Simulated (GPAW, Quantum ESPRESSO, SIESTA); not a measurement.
## zincblende SiC: electronic free energy of the static lattice less the lowest against volume, fitted and tested on a withheld row

System: zincblende SiC, 1 Si and 1 C in the cell, space group F-43m.

Method: Kohn-Sham DFT, PBE, GBRV 1.5 ultrasoft pseudopotentials, plane waves (Quantum ESPRESSO 7.5). Settings shared by all rows: setting pp gbrv-pbe-1.5, setting xc PBE, setting ecut 50, setting ecutrho 300, setting stress on, setting alpha 0.7, setting mix plain, setting width 0.01, setting sym 1, setting ε 1.00e-8, setting k (9, 9, 9), 9×9×9 k-mesh.

Each row is one run; the cell is scaled evenly and the fractional positions agree within 0.0002.

Computed values, one withheld (times on 2 MPI ranks of INTEL XEON PLATINUM 8581C at 2.10GHz (Emerald Rapids), shared host):

```csv
volume (Å³/atom),electronic free energy of the static lattice less the lowest (meV/atom),time
9.6632,?,2.7 s
9.8732,26.96,2.5 s
10.083,11.41,2.6 s
10.293,2.64,3.1 s
10.503,0.00,3.1 s
10.713,2.92,3.2 s
10.924,10.88,3.2 s
11.134,23.38,3.2 s
11.344,40.03,3.2 s
```

**Question.** Fit the rows given and predict the electronic free energy of the static lattice less the lowest at volume = 9.6632 Å³/atom.

**Law.** Energy against volume follows the Birch–Murnaghan form, which is a polynomial in the Eulerian strain: third order, a cubic in t = (V/10.503)^(−2/3) − 1. In symbols, E = c0 + c1 t + c2 t² + c3 t³, with electronic free energy of the static lattice less the lowest in meV/atom.

**Fit.** Least squares on 8 rows gives c0 = -0.0020202, c1 = -16.739, c2 = 15627.5 and c3 = -244.325.

```csv
volume (Å³/atom),t,computed,fit,computed − fit
9.8732,0.042086,26.96,26.955,0.005
10.083,0.02758,11.41,11.419,-0.009
10.293,0.013556,2.64,2.642,-0.002
10.503,0,0.00,-0.002,0.002
10.713,-0.013111,2.92,2.904,0.016
10.924,-0.025861,10.88,10.886,-0.006
11.134,-0.038148,23.38,23.393,-0.013
11.344,-0.050056,40.03,40.022,0.008
```

The slope vanishes at t = 5.36e-4, so the minimum lies at V = 10.503 × (1 + t)^(−3/2) = 10.49 Å³/atom. There B = V d²E/dV² = (4/9)(1 + t)² (d²E/dt²) / V = 212 GPa.

**Prediction.** At volume = 9.6632 Å³/atom, t = 0.05713, so the law predicts 50.001 meV/atom. The computed value is 49.96 meV/atom, 0.041 below the prediction. The row lies beyond the fitted rows, so this is an extrapolation. The miss is 4.7 times the rms residual of the fit, 0.009.

[Logs are printed without paths, hosts, clocks, repeated set-up lines and the standing remarks that a program may print on its own settings, such as how far it seeks lower states.]

[Hosts, paths, dates, database ids (printed as entryN), source tags and the programs' standing remarks are cut or masked in the printed files.]
